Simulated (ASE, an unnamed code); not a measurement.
# 1/2<111> screw dislocation dipole in a Li-Mo solid solution (120 atoms): cost and accuracy of settings, part 2 of 2

One fixed geometry of 1/2<111> screw dislocation dipole in a Li-Mo solid solution (120 atoms) is solved on a ladder of settings. A setting counts as converged where the r.m.s. difference of forces stays under 1 % of the r.m.s. force.

unnamed code; Kohn-Sham DFT, PBE, PAW (set soft_2), plane waves.

The cell: 98 Li and 22 Mo. The cell is under 6 Å thick along one periodic direction. The host structure and its lattice constant were typed by rule, without a check against the phase diagram.

So far. Step 5 (Γ point alone): Forces differ from the reference by 385 meV/Å r.m.s., 73 % of their size, far over a tolerance of 1 %; the energy by -951 meV/atom and the pressure by -2.3 GPa. The setting is coarser than the default on purpose. Step 6 (Support functions medium): Forces differ from the reference by 0.36 meV/Å r.m.s., 0.068 % of their size, well within a tolerance of 1 %; the energy by -0.34 meV/atom.

### Step 8. What the reference run shows (continued)

Valence density in the ab plane at fractional z = 0.442, with atoms of Li and Mo within 0.2 Å of it. It is the smooth field of the valence electrons, not physical close to the nuclei.

Ten steps, logarithmic in the rise over the least value, from '0' (0.0 e/Å³) to '9' (4.7 e/Å³), each cell a mean:
```
00012579985322333321100000000167300000000000
00001122211111111135300000000000000000000144
00000000000000000179710000000000000000000599
00000000000011222211000000000000000000000000
00000049951123455421100000000388500000000000
00000015520112344321100000000034211111111122
00000000000001111146510000010011223322224687
00000000000000000168710000121011223332234788
00000001100000000000000000000001111111121222
00000049950000000000000000000012100004995112
00000001200000000000000112333211000000110011
00000000000000000058721247999742100000000000
00000000000000111147611246898632100000000000
00000014410112233221101221222110000000110000
00000059841122344321114641000000000000331000
10000000000111222211000000000000000000000000
21000000000110000047610000000000049950000000
11000000000000000013212211111111124410000000
00000026620000000011357875333577642110000000
00000037730000000012357875334688742110000000
11222211000000000001122222222233221100000000
22344322110100000058721123333221113310000366
11223333322111111111100112222211000000000010
00113589985333344321100000111378500000000000
```
Columns run along a (16.0 Å, from fractional 0.00 to 0.47 of the cell), rows up along b (24.4 Å). Atoms in or near the plane, at fractional coordinates: Li at (0.33, 0.00), Li at (0.37, 0.30), Mo at (0.08, 0.00), Li at (0.42, 0.60), Li at (0.21, 0.50), Mo at (0.29, 0.50), Li at (0.08, 0.40), Li at (0.46, 0.90), Li at (0.33, 0.80), Li at (0.21, 0.70), Li at (0.08, 0.60), Li at (0.21, 0.90), Li at (0.08, 0.80).

Electrostatic potential energy in the ab plane at fractional z = 0.442, with atoms of Li and Mo within 0.2 Å of it. With pseudopotentials it is smooth inside the atoms' cores, unlike the true potential.

Ten even steps from '0' (-22 eV) to '9' (7 eV), each cell a mean:
```
14899888899999889999754589999999999998899998
99999999976689999999999999999999866799998889
99899999730158999888999998889998510389986457
99999999999999999999988999999999988999999999
38998644689999999998620279998878999999999997
79999877899999999999876799999999999999999998
99999999864579998878999999999997311379997668
99999999852368998767899999999996211269996457
89999999999999999999999999999888999999999999
27999878899999999999876789985103899987789999
89999999999999999888899999998778999999999999
99889999852368972000169998889999999999985236
99999999964478974111379998889999999999986447
79999999999998778999999999998888999987789999
48999877899985237999999999998657899862268999
99999999999999999999999998889999999999899999
98778999862268999999999851037999988999998889
99889999987788999999999986679999999999999999
68999999999862124898632368999999999864478999
58999999999852113898410148999999999863368998
99999999998889999999998898899999988899999999
98778999851158999888999986568998622589999999
89999999998899999999999999899999988899999999
03899877899998889999732479999999999988889998
```
Columns run along a (16.0 Å, from fractional 0.10 to 0.57 of the cell; values clipped at the 3rd and 97th percentile), rows up along b (24.4 Å). Atoms in or near the plane, at fractional coordinates: Li at (0.33, 0.00), Li at (0.37, 0.30), Li at (0.54, 0.50), Li at (0.42, 0.60), Li at (0.21, 0.50), Mo at (0.29, 0.50), Li at (0.46, 0.90), Li at (0.33, 0.80), Li at (0.21, 0.70), Li at (0.21, 0.90).

Within 0.4 eV of the Fermi level the largest share is Mo d (67 % of the projected weight).

### Step 9. Structure statistics

These statistics describe the geometry on which the runs were made.

Density 1.89 g/cm³, 20.42 Å³ an atom.

g(r), total and by pair (bins of 0.1 Å):

```
r (Å)  total  Li-Li  Li-Mo  Mo-Mo
 2.65   0.00   0.00   0.00   0.00
 2.75   0.04   0.00   0.12   0.00
 2.85   0.79   0.74   0.99   0.00
 2.95   9.85  10.70   5.80  29.30
 3.05   3.63   3.96   2.84   4.29
 3.15   0.33   0.25   0.46   0.82
 3.25   0.58   0.53   0.68   0.75
 3.35   1.97   1.98   1.77   3.60
 3.45   3.49   3.73   2.96   3.36
 3.55   1.68   1.74   1.37   3.22
 3.65   0.33   0.27   0.48   0.00
 3.75   0.06   0.06   0.07   0.00
 3.85   0.04   0.00   0.12   0.00
 3.95   0.05   0.03   0.12   0.00
 4.05   0.00   0.00   0.00   0.00
 4.15   0.02   0.02   0.00   0.00
 4.25   0.01   0.00   0.05   0.00
 4.35   0.03   0.00   0.10   0.00
 4.45   0.03   0.00   0.09   0.00
 4.55   0.10   0.12   0.09   0.00
 4.65   0.29   0.30   0.29   0.00
 4.75   0.86   0.81   0.80   2.49
 4.85   4.36   4.50   4.14   3.41
 4.95   1.85   1.88   1.86   1.32
 5.05   0.50   0.51   0.36   1.59
 5.15   0.18   0.15   0.21   0.61
 5.25   0.09   0.06   0.17   0.00
 5.35   0.13   0.10   0.19   0.28
 5.45   0.49   0.48   0.52   0.54
 5.55   1.38   1.30   1.43   2.36
 5.65   3.50   3.67   3.28   2.02
 5.75   4.00   4.04   3.94   3.66
 5.85   2.16   2.12   2.15   3.06
 5.95   2.44   2.68   1.46   6.34
 6.05   0.88   0.87   0.99   0.00
 6.15   0.34   0.30   0.38   0.86
 6.25   0.03   0.02   0.07   0.00
 6.35   0.13   0.13   0.14   0.00
 6.45   0.07   0.06   0.09   0.20
 6.55   0.10   0.09   0.08   0.37
 6.65   0.21   0.20   0.25   0.18
 6.75   0.32   0.33   0.34   0.00
 6.85   0.57   0.56   0.60   0.51
 6.95   0.47   0.46   0.49   0.33
```

The surroundings of Mo20, which bears the longest force, nearest first, numbered as they follow in the input and with coordinates relative to it.

```
atom      x      y      z  distance (Å)     Fx     Fy  Fz (eV/Å)
Mo20   0.00   0.00   0.00          0.00   3.18  -1.49       0.08
Li41  -1.43   2.41   0.30          2.82   0.07  -0.03       0.09
Li19  -2.83   0.01  -0.30          2.85  -0.21  -0.24      -0.10
Mo21   2.78   0.02   0.88          2.91  -1.16  -2.20      -0.51
 Mo6   1.37  -2.44  -0.86          2.93   0.45   0.62       0.57
Mo20   0.00   0.00  -2.98          2.98   3.18  -1.49       0.08
Mo20   0.00   0.00   2.98          2.98   3.18  -1.49       0.08
Li17   1.39   2.44  -1.42          3.15  -0.06  -0.39       0.08
Li24  -1.45  -2.47   1.37          3.18   0.17  -0.03       0.04
Li17   1.39   2.44   1.56          3.22  -0.06  -0.39       0.08
Li24  -1.45  -2.47  -1.61          3.29   0.17  -0.03       0.04
Mo21   2.78   0.02  -2.11          3.49  -1.16  -2.20      -0.51
 Mo6   1.37  -2.44   2.13          3.52   0.45   0.62       0.57
```

### Step 10. Results

| Quantity | Value |
| --- | --- |
| free energy per atom | -1075.3658 eV/atom |
| density | 1.891 g/cm³ |
| pressure | -6.786 GPa |
| r.m.s. force component | 0.5279 eV/Å |
| wall time of the 5 DFT runs | 33 min |

No finished run tests a higher cutoff or a denser k-mesh on its own, so convergence there is open, and in a cell without a clear gap sampling can be the largest error. Of the numerical variants, support functions medium (0.068 %) stays within 1 % of the reference; cutoff 250 eV (3.1 %) and Γ point alone (73 %) lie over 1 %. The change to functional BLYP moves the forces by 69 meV/Å r.m.s. (13 %). Differences between support functions and plane waves include what basis error the plane-wave run still has.

48 levels are partly filled, by over 2 % (on the run's k-points), as in a metal.

Caveats: The geometry was built by rule, was displaced at random and isn't relaxed at this level: its force components are 0.53 eV/Å r.m.s. The stress is far from hydrostatic: its diagonal is -5.3, -4.7, -10.4 GPa, compression counted positive. The pressure of -6.8 GPa says that the cell would shrink at this level of theory.

Measured cost of this study's runs, whether or not they are used above (Li49Mo11, 120 atoms), on shared hosts:

| program | run | level | k-mesh | cutoff | hardware | wall time |
| --- | --- | --- | --- | --- | --- | --- |
| ASE | building the cell | – | – | – | 1 thread of Intel Xeon at 2.80GHz (Skylake/Cascade Lake) | 2.4 s |
| unnamed code | SCF and DOS | PBE | 1×1×7 | 420 eV | 4 threads of Arm Neoverse V2 | 12 min |
| unnamed code | SCF and DOS | BLYP | 1×1×7 | 420 eV | 4 threads of Arm Neoverse V2 | 12 min |
| unnamed code | SCF and DOS (altered settings) | PBE | 1×1×7 | 250 eV | 4 threads of Arm Neoverse V2 | 3.7 min |
| unnamed code | SCF and DOS (altered settings) | PBE | 1×1×1 | 420 eV | 4 threads of Arm Neoverse V2 | 51 s |
| unnamed code | SCF | PBE, medium-accuracy support functions | 1×1×7 | 420 eV | 4 threads of Arm Neoverse V2 | 4.6 min |

[Logs are printed without paths, hosts, clocks, repeated set-up lines and the standing remarks that a program may print on its own settings, such as how far it seeks lower states.]

[Hosts, paths, dates, database ids (printed as entryN), source tags and the programs' standing remarks are cut or masked in the printed files.]
